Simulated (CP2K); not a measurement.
# Inner-shell spectrum of thionyl fluoride

Where do the core excitations of thionyl fluoride lie (O K and S L₂,₃ edges), and which settings decide that?

Method: linear-response TDDFT with core-valence separation, all-electron GAPW, in CP2K 2026.2.

### 1. The starting structure

Bond lengths: O1–S2 1.500 Å, S2–F3 1.594 Å, S2–F4 1.594 Å. Angles: O1–S2–F3 99.4°, O1–S2–F4 99.4°, F3–S2–F4 99.4°.

### 2. Geometry

The start structure is a rough guess, built from the bonding pattern.

File run.inp:

```
&GLOBAL
  PROJECT mol
  RUN_TYPE GEO_OPT
  PRINT_LEVEL LOW
  PREFERRED_DIAG_LIBRARY SCALAPACK
&END GLOBAL
&MOTION
  &GEO_OPT
    OPTIMIZER BFGS
    MAX_ITER 60
    MAX_FORCE 6.0E-4
    MAX_DR 6.0E-3
    RMS_DR 3.0E-3
  &END GEO_OPT
&END MOTION
&FORCE_EVAL
  &DFT
    BASIS_SET_FILE_NAME BASIS_MOLOPT_UZH
    POTENTIAL_FILE_NAME POTENTIAL_UZH
    CHARGE 0
    &MGRID
      CUTOFF 320
      REL_CUTOFF 40
    &END MGRID
    &SCF
      EPS_SCF 1.0E-6
      MAX_SCF 60
    &END SCF
    &XC
      &XC_FUNCTIONAL PBE
      &END XC_FUNCTIONAL
    &END XC
  &END DFT
  &SUBSYS
    &CELL
      ABC 10 10 10
      PERIODIC XYZ
    &END CELL
    &TOPOLOGY
      &CENTER_COORDINATES
      &END CENTER_COORDINATES
    &END TOPOLOGY
    &COORD
      O     1.306400   -0.150800   -0.308000
      S     0.085700    0.008600    0.549000
      F    -0.565900    1.279300   -0.159800
      F    -0.826200   -1.137200   -0.081200
    &END COORD
    &KIND O
      BASIS_SET TZV2P-MOLOPT-PBE-GTH-q6
      POTENTIAL GTH-PBE-q6
    &END KIND
    &KIND S
      BASIS_SET TZV2P-MOLOPT-PBE-GTH-q6
      POTENTIAL GTH-PBE-q6
    &END KIND
    &KIND F
      BASIS_SET TZV2P-MOLOPT-PBE-GTH-q7
      POTENTIAL GTH-PBE-q7
    &END KIND
  &END SUBSYS
&END FORCE_EVAL
```

Launch:

```
OMP_NUM_THREADS=2 cp2k.psmp -i run.inp -o run.out
```

Numbers of over 12 decimals in the logs are rounded to 6 here.

Output:

```text
 [... set-up and first SCF ...]
    16 DIIS/Diag.  0.14E-05    0.3     0.00000065       -74.7171884338 -1.19E-11
  *** SCF run converged in    16 steps ***
  Electronic density on regular grids:        -25.9999975865        0.0000024135
  Core density on regular grids:               25.9999999990       -0.0000000010
  Total charge density on r-space grids:        0.0000024125
  Total charge density g-space grids:           0.0000024125
  Overlap energy of the core charge distribution:               7.44744e-08
[...]
Total charge density on r-space grids:        0.0000077070
  Total charge density g-space grids:           0.0000077070
  Overlap energy of the core charge distribution:               3.26499e-07
  Self energy of the core charge distribution:               -194.421161
  Core Hamiltonian energy:                                     53.509525
  Hartree energy:                                              81.274612
  Exchange-correlation energy:                                -15.092343
  Total energy:                                               -74.729366
 ENERGY| Total FORCE_EVAL ( QS ) energy [hartree]            -74.729366
```

Wall time 85 s (2 threads of Arm Neoverse V1, shared host); peak memory 0.58 GiB; 2.6 min of CPU time.

The optimisation converged. Bond lengths (Å): O1–S2 1.435, S2–F3 1.617, S2–F4 1.624.

### 3. O K edge, PBEh(45%), aug-cc-pVTZ

One atom of each bonding pattern is excited: O1 (bonded to S).

File run.inp:

```
&GLOBAL
  PROJECT mol
  RUN_TYPE ENERGY
  PRINT_LEVEL LOW
  PREFERRED_DIAG_LIBRARY SCALAPACK
&END GLOBAL
&FORCE_EVAL
  &DFT
    BASIS_SET_FILE_NAME EMSL_BASIS_SETS
    POTENTIAL_FILE_NAME POTENTIAL
    AUTO_BASIS RI_XAS MEDIUM
    CHARGE 0
    &MGRID
      CUTOFF 300
      REL_CUTOFF 50
      NGRIDS 5
    &END MGRID
    &QS
      METHOD GAPW
    &END QS
    &POISSON
      PERIODIC NONE
      PSOLVER WAVELET
    &END POISSON
    &SCF
      SCF_GUESS ATOMIC
      EPS_SCF 1.0E-07
      MAX_SCF 60
    &END SCF
    &XC
      &XC_FUNCTIONAL
        &HYB_GGA_XC_PBEH
          _BETA 0.45
        &END HYB_GGA_XC_PBEH
      &END XC_FUNCTIONAL
      &HF
        FRACTION 0.45
        &MEMORY
          MAX_MEMORY 3000
        &END MEMORY
      &END HF
    &END XC
    &XAS_TDP
      &DONOR_STATES
        DEFINE_EXCITED BY_INDEX
        ATOM_LIST 1
        STATE_TYPES 1s
        N_SEARCH 8
        LOCALIZE
      &END DONOR_STATES
      TAMM_DANCOFF T
      N_EXCITED 30
      GRID O 150 200
      &KERNEL
        RI_REGION 3
        &XC_FUNCTIONAL
          &HYB_GGA_XC_PBEH
            _BETA 0.45
          &END HYB_GGA_XC_PBEH
        &END XC_FUNCTIONAL
        &EXACT_EXCHANGE
          FRACTION 0.45
        &END EXACT_EXCHANGE
      &END KERNEL
    &END XAS_TDP
    &LOCALIZE
    &END LOCALIZE
  &END DFT
  &SUBSYS
    &CELL
      ABC 11 11 11
      PERIODIC NONE
    &END CELL
    &TOPOLOGY
      &CENTER_COORDINATES
      &END CENTER_COORDINATES
    &END TOPOLOGY
    &COORD
      O     1.373863   -0.097624   -0.260377
      S     0.163533    0.003782    0.503095
      F    -0.677904    1.210606   -0.168106
      F    -0.859493   -1.116763   -0.074612
    &END COORD
    &KIND O
      BASIS_SET aug-cc-pVTZ
      POTENTIAL ALL
    &END KIND
    &KIND S
      BASIS_SET aug-cc-pVTZ
      POTENTIAL ALL
    &END KIND
    &KIND F
      BASIS_SET aug-cc-pVTZ
      POTENTIAL ALL
    &END KIND
  &END SUBSYS
&END FORCE_EVAL
```

Output:

```text
[banner, memory and clock lines left out]
 [... set-up lines ...]
 [... banner ...]
 TOTAL NUMBERS AND MAXIMUM NUMBERS
  Total number of            - Atomic kinds:                                   3
                             - Atoms:                                          4
                             - Shell sets:                                    52
                             - Shells:                                        58
                             - Primitive Cartesian functions:                 97
                             - Cartesian basis functions:                    224
                             - Spherical basis functions:                    188
  Maximum angular momentum of the orbital basis functions:                     3
 SCF PARAMETERS         Density guess:                                    ATOMIC
                        max_scf:                                              60
                        max_scf_history:                                       0
                        max_diis:                                              4
                        eps_scf:                                        1.00E-07
                        eps_scf_history:                                0.00E+00
                        eps_diis:                                       1.00E-01
                        eps_eigval:                                     1.00E-05
                        level_shift [a.u.]:                             0.000000
                        Mixing method:                           DIRECT_P_MIXING
                        No outer SCF
 Extrapolation method: initial_guess
 Number of electrons:                                                         42
 Number of occupied orbitals:                                                 21
 Number of molecular orbitals:                                                21
 Number of orbital functions:                                                188
 Number of independent orbital functions:                                    188
 SCF WAVEFUNCTION OPTIMIZATION
  Step     Update method      Time    Convergence         Total energy    Change
     1 P_Mix/Diag. 0.40E+00   18.7     0.29965904      -673.5063895755 -6.74E+02
     2 P_Mix/Diag. 0.40E+00    1.9     0.15989291      -673.1587900362  3.48E-01
     3 P_Mix/Diag. 0.40E+00    1.8     0.09628147      -672.9959181120  1.63E-01
     4 DIIS/Diag.  0.91E-02    1.8     0.05702467      -672.9164732000  7.94E-02
     5 DIIS/Diag.  0.17E-01    1.8     0.00953070      -672.8242304950  9.22E-02
     6 DIIS/Diag.  0.76E-02    1.8     0.00805575      -672.8246346787 -4.04E-04
     7 DIIS/Diag.  0.35E-01    1.8     0.00921385      -672.8240719410  5.63E-04
     8 DIIS/Diag.  0.59E-03    1.8     0.00017751      -672.8247244995 -6.53E-04
     9 DIIS/Diag.  0.68E-03    1.9     0.00011443      -672.8247247408 -2.41E-07
    10 DIIS/Diag.  0.43E-04    1.8     0.00003924      -672.8247249054 -1.65E-07
    11 DIIS/Diag.  0.56E-04    1.8     0.00000625      -672.8247249121 -6.74E-09
    12 DIIS/Diag.  0.69E-05    1.8     0.00000359      -672.8247249137 -1.61E-09
    13 DIIS/Diag.  0.34E-05    1.8     0.00000053      -672.8247249138 -6.42E-11
    14 DIIS/Diag.  0.13E-05    1.8     0.00000035      -672.8247249138 -7.39E-12
    15 DIIS/Diag.  0.14E-05    1.8     0.00000025      -672.8247249138 -5.68E-13
    16 DIIS/Diag.  0.60E-06    1.8     0.00000007      -672.8247249138  1.14E-13
  *** SCF run converged in    16 steps ***
  Electronic density on regular grids:        -27.1832155879       14.8167844121
  Core density on regular grids:               42.0000000000        0.0000000000
  Hard and soft densities (Lebedev):         -102.9987170363      -88.1819327119
  Total Rho_soft + Rho1_hard - Rho1_soft      -41.9999999123
  Total charge density (r-space):               0.0000000877
  Total Rho_soft + Rho0_soft (g-space):        -0.0000002033
  Overlap energy of the core charge distribution:               1.28082e-06
  Self energy of the core charge distribution:               -453.980392
  Core Hamiltonian energy:                                   -244.091927
  Hartree energy:                                              68.203697
  Exchange-correlation energy:                                 -9.164763
  Hartree-Fock Exchange energy:                               -24.008027
  GAPW| Exc from hard and soft atomic rho1:                   -21.666187
  GAPW| local Eh = 1 center integrals:                         11.882872
  Total energy:                                              -672.824725
  !===========================================================================!
  !                              XAS TDP                                      !
  !    Starting TDDFPT driven X-rays absorption spectroscopy calculations     !
  !===========================================================================!
  # Create and initialize the XAS_TDP environment
 LOCALIZE| The spread relative to a set of orbitals is computed
 LOCALIZE| Orbitals to be localized: Those with index between          1 and        8
 LOCALIZE| Spread defined by the Berry phase operator
 LOCALIZE| Optimal unitary transformation generated by Jacobi algorithm
  XAS_TDP| Reference calculation: Restricted Closed-Shell Kohn-Sham
  XAS_TDP| Tamm-Dancoff Approximation (TDA): On
  XAS_TDP| Transition Dipole Representation: VELOCITY
  XAS_TDP| EPS_PGF_XAS: 1.0E-05 (= EPS_PGF_ORB)
  XAS_TDP| EPS_FILTER: 1.0E-10
  XAS_TDP| Radial Grid(s) Info: Kind,  na,  nr
                                   O, 150, 200
  XAS_TDP| RI Region's Radius:  3.00 Ang
  XAS_TDP| XC Kernel Functional(s) used for the kernel:
 [... set-up lines ...]
  XAS_TDP| Exact Exchange Kernel: Yes
  EXACT_EXCHANGE| Scale: 0.450
  EXACT_EXCHANGE| Potential : Coulomb
  EXACT_EXCHANGE| EPS_SCREENING: 1.0E-08
  XAS_TDP| Overlap matrix occupation:  1.00
  # Localizing core orbitals for better identification
    Spread Functional     sum_in -w_i ln(|z_in|^2)    sum_in w_i(1-|z_in|^2)
                          sum_in w_i(1-|z_in|^2)/n
    Initial Spread (Berry) :                 1.1517981811        1.1471711479
                                             0.1433963935
    Localization by iterative Jacobi rotation
    Localization  for spin   1 converged in   2675 iterations
    Spread Functional     sum_in -w_i ln(|z_in|^2)    sum_in w_i(1-|z_in|^2)
                          sum_in w_i(1-|z_in|^2)/n
    Total Spread (Berry) :                   0.9425351909        0.9400323209
                                             0.1175040401
  # Diagonalize localized MOs wrt the KS matrix in the subspace of each excited
    atom for better donor state identification.
  # Assign the relevant subset of the    8  lowest energy MOs to excited atoms
                    Associated    Associated        Distance to   MO spread (Ang^2)
  Spin  MO index    atom index     atom kind    MO center (Ang)   -w_i ln(|z_ij|^2)
     1         4             1             O          1.614E-04           1.499E-02
  # Integrating the xc kernel on the atomic grids ...
      Excited atom, natoms in RI_REGION:
                 1                    4
  # Computing the RI 3-center Coulomb integrals ...
  # Computing the RI 3-center Exchange integrals for batch    1(/   1) of 1 atoms of kind: O
  # Start of calculations for donor state of type 1s for atom   1 of kind O
    The following localized MO(s) have been associated with the donor state(s)
    based on the overlap with the components of a minimal STO basis:
                                             Spin   MO index     overlap(sum)
                                                1          4          0.99866
    The next best overlap for spin 1 is 0.00000 for MO with index    1
    Mulliken population analysis retricted to the associated MO(s) yields:
                                                  Spin  MO index     charge
                                                     1         4      0.999
    Calculations done:
    First singlet XAS excitation energy (eV):                528.296747
  !===========================================================================!
  !     End of TDDFPT driven X-rays absorption spectroscopy calculations      !
  !===========================================================================!
 ENERGY| Total FORCE_EVAL ( QS ) energy [hartree]           -672.824725
```

Elapsed: 54 s, on 2 threads; peak memory 2.1 GiB.

188 basis functions. The leading line of an atom is its first one with 35 % of the strongest within 2.5 eV of its lowest line over the strength cut. The first lines with a strength over 0.0015, states within 0.01 eV together:

| atom | energy (eV) | states | strength, one atom |
| --- | --- | --- | --- |
| O1 (bonded to S) | 528.30 | 1 | 0.0293 |
|  | 530.25 | 1 | 0.0219 |
|  | 531.32 | 1 | 0.0323 |
|  | 533.03 | 1 | 0.0056 |
|  | 533.92 | 1 | 0.0041 |
|  | 535.79 | 1 | 0.0063 |
|  | 535.84 | 1 | 0.0058 |

On this uncorrected scale the thresholds (GW2X ionisation energy less its shift, from the run below) lie at O1 534.4 eV; lines above them are discretised continuum.

Broadened with Gaussians of full width 0.5 eV, alike atoms added (oscillator strength per eV; rows of zeros left out):

| E (eV) | sum |
| --- | --- |
| 527.75 | 0.002 |
| 528.00 | 0.021 |
| 528.25 | 0.054 |
| 528.50 | 0.035 |
| 528.75 | 0.006 |
| 529.75 | 0.003 |
| 530.00 | 0.021 |
| 530.25 | 0.041 |
| 530.50 | 0.021 |
| 530.75 | 0.004 |
| 531.00 | 0.020 |
| 531.25 | 0.058 |
| 531.50 | 0.042 |
| 531.75 | 0.007 |
| 532.75 | 0.004 |
| 533.00 | 0.010 |
| 533.25 | 0.006 |
| 533.50 | 0.002 |
| 533.75 | 0.006 |
| 534.00 | 0.008 |
| 534.25 | 0.004 |
| 534.50 | 0.001 |
| 535.25 | 0.001 |
| 535.50 | 0.009 |
| 535.75 | 0.023 |
| 536.00 | 0.016 |
| 536.25 | 0.003 |
| 537.25 | 0.001 |
| 537.50 | 0.002 |
| 537.75 | 0.002 |
| 538.00 | 0.002 |
| 538.25 | 0.007 |
| 538.50 | 0.010 |
| 538.75 | 0.006 |
| 539.00 | 0.008 |
| 539.25 | 0.017 |
| 539.50 | 0.011 |
| 539.75 | 0.006 |
| 540.00 | 0.015 |
| 540.25 | 0.016 |
| 540.50 | 0.008 |
| 540.75 | 0.003 |
| 541.00 | 0.001 |
| 541.25 | 0.004 |
| 541.50 | 0.005 |
| 541.75 | 0.002 |

### 4. GW2X correction, O K edge

Changed: GW2X switched on. The orbitals of the earlier run with this functional and basis are copied in, so most of the SCF is skipped.

Edit run.inp of step 3 so:

```diff
@@ -25,3 +25,3 @@
     &SCF
-      SCF_GUESS ATOMIC
+      SCF_GUESS RESTART
       EPS_SCF 1.0E-07
@@ -64,2 +64,4 @@
       &END KERNEL
+      &GW2X
+      &END GW2X
     &END XAS_TDP
```

Output:

```text
 [... SCF ...]
 Total energy:                                              -672.824725
 [...]
  # Start of calculations for donor state of type 1s for atom   1 of kind O
    The following localized MO(s) have been associated with the donor state(s)
    based on the overlap with the components of a minimal STO basis:
                                             Spin   MO index     overlap(sum)
                                                1          4          0.99866
    The next best overlap for spin 1 is 0.00000 for MO with index    1
    Mulliken population analysis retricted to the associated MO(s) yields:
                                                  Spin  MO index     charge
                                                     1         4      0.999
    - GW2X correction for donor MO with spin  1 and MO index    4:
                             iteration                convergence (eV)
                                     1                       17.690566
                                     2                        5.851789
                                     3                        0.200767
                                     4                        0.000185
      Final GW2X shift for this donor MO (eV):   2.770817
    Calculations done:
    First singlet XAS excitation energy (eV):                531.067551
    Ionization potentials for XPS (GW2X):                    537.136302
  !===========================================================================!
  !     End of TDDFPT driven X-rays absorption spectroscopy calculations      !
  !===========================================================================!
 ENERGY| Total FORCE_EVAL ( QS ) energy [hartree]           -671.336922
```

The job ended after 29 s (2 threads; peak memory 2.1 GiB).

The closing ENERGY line (-671.337 Ha) differs from the SCF total energy (-672.825 Ha); it is printed after the GW2X step and isn't used here.

Against PBEh(45%) in aug-cc-pVTZ, the leading line moves by +2.77 eV, to 531.07 eV.

| atom | GW2X shift (eV) | core ionisation energy (eV) | leading line (eV) | term value (eV) |
| --- | --- | --- | --- | --- |
| O1 | 2.77 | 537.14 | 531.07 | 6.07 |

### 5. S L₂,₃ edge, PBEh(45%), aug-cc-pVTZ

One atom of each bonding pattern is excited: S2 (bonded to 2 F and O).

Edit run.inp of step 4 so:

```diff
@@ -25,3 +25,3 @@
     &SCF
-      SCF_GUESS RESTART
+      SCF_GUESS ATOMIC
       EPS_SCF 1.0E-07
@@ -29,2 +29,7 @@
     &END SCF
+    &RELATIVISTIC
+      METHOD ZORA
+      ZORA_TYPE MP
+      TRANSFORMATION ATOM
+    &END RELATIVISTIC
     &XC
@@ -45,4 +50,4 @@
         DEFINE_EXCITED BY_INDEX
-        ATOM_LIST 1
-        STATE_TYPES 1s
+        ATOM_LIST 2
+        STATE_TYPES 2p
         N_SEARCH 8
@@ -51,4 +56,7 @@
       TAMM_DANCOFF T
-      N_EXCITED 30
-      GRID O 150 200
+      N_EXCITED 16
+      EXCITATIONS RCS_SINGLET
+      EXCITATIONS RCS_TRIPLET
+      SOC
+      GRID S 150 200
       &KERNEL
@@ -64,4 +72,2 @@
       &END KERNEL
-      &GW2X
-      &END GW2X
     &END XAS_TDP
```

Output:

```text
 [... SCF ...]
 Total energy:                                              -674.625383
 [...]
  # Start of calculations for donor state of type 2p for atom   2 of kind S
    The following localized MO(s) have been associated with the donor state(s)
    based on the overlap with the components of a minimal STO basis:
                                             Spin   MO index     overlap(sum)
                                                1          6          1.29444
[...]
1         8      1.009
    Calculations done:
    First singlet XAS excitation energy (eV):                165.773142
    First triplet XAS excitation energy (eV):                165.398391
    First SOC XAS excitation energy (eV):                    165.049372
  !===========================================================================!
  !     End of TDDFPT driven X-rays absorption spectroscopy calculations      !
  !===========================================================================!
 ENERGY| Total FORCE_EVAL ( QS ) energy [hartree]           -674.625383
```

Run time: 63 s. Hardware: 2 threads; peak memory 2 GiB; 1.9 min of CPU time.

188 basis functions. The leading line of an atom is its first one with 35 % of the strongest within 2.5 eV of its lowest line over the strength cut. The first lines with a strength over 0.0003, states within 0.01 eV together:

| atom | energy (eV) | states | strength, one atom |
| --- | --- | --- | --- |
| S2 (bonded to 2 F and O) | 165.38 | 1 | 0.0012 |
|  | 165.74 | 1 | 0.0011 |
|  | 166.45 | 1 | 0.0003 |
|  | 166.54 | 2 | 0.0032 |
|  | 166.80 | 1 | 0.0047 |
|  | 166.89 | 1 | 0.0018 |
|  | 167.34 | 1 | 0.0013 |

Broadened with Gaussians of full width 0.5 eV, alike atoms added (oscillator strength per eV; rows of zeros left out):

| E (eV) | sum |
| --- | --- |
| 165.00 | 0.001 |
| 165.25 | 0.002 |
| 165.50 | 0.003 |
| 165.75 | 0.003 |
| 166.00 | 0.002 |
| 166.25 | 0.004 |
| 166.50 | 0.012 |
| 166.75 | 0.016 |
| 167.00 | 0.010 |
| 167.25 | 0.004 |
| 167.50 | 0.004 |
| 167.75 | 0.007 |
| 168.00 | 0.005 |
| 168.25 | 0.003 |
| 168.50 | 0.007 |
| 168.75 | 0.006 |
| 169.00 | 0.006 |
| 169.25 | 0.014 |
| 169.50 | 0.015 |
| 169.75 | 0.006 |
| 170.00 | 0.005 |
| 170.25 | 0.019 |
| 170.50 | 0.030 |
| 170.75 | 0.019 |
| 171.00 | 0.007 |
| 171.25 | 0.007 |
| 171.50 | 0.006 |
| 171.75 | 0.002 |
| 172.00 | 0.001 |
| 172.25 | 0.003 |
| 172.50 | 0.007 |
| 172.75 | 0.007 |
| 173.00 | 0.005 |
| 173.25 | 0.002 |
| 173.50 | 0.001 |
| 173.75 | 0.002 |
| 174.00 | 0.003 |
| 174.25 | 0.002 |
| 174.50 | 0.003 |
| 174.75 | 0.008 |
| 175.00 | 0.013 |
| 175.25 | 0.009 |
| 175.50 | 0.004 |
| 175.75 | 0.011 |
| 176.00 | 0.022 |
| 176.25 | 0.021 |
| 176.50 | 0.009 |
| 176.75 | 0.009 |
| 177.00 | 0.018 |
| 177.25 | 0.018 |
| 177.50 | 0.011 |
| 177.75 | 0.007 |
| 178.00 | 0.007 |

[end of part 1 of 3]

[Banner, clock and machine lines of the logs are left out without a mark of their own.]

[Logs are printed without paths, hosts, clocks, repeated set-up lines and the standing remarks that a program may print on its own settings, such as how far it seeks lower states.]

[Hosts, paths, dates, database ids (printed as entryN), source tags and the programs' standing remarks are cut or masked in the printed files.]
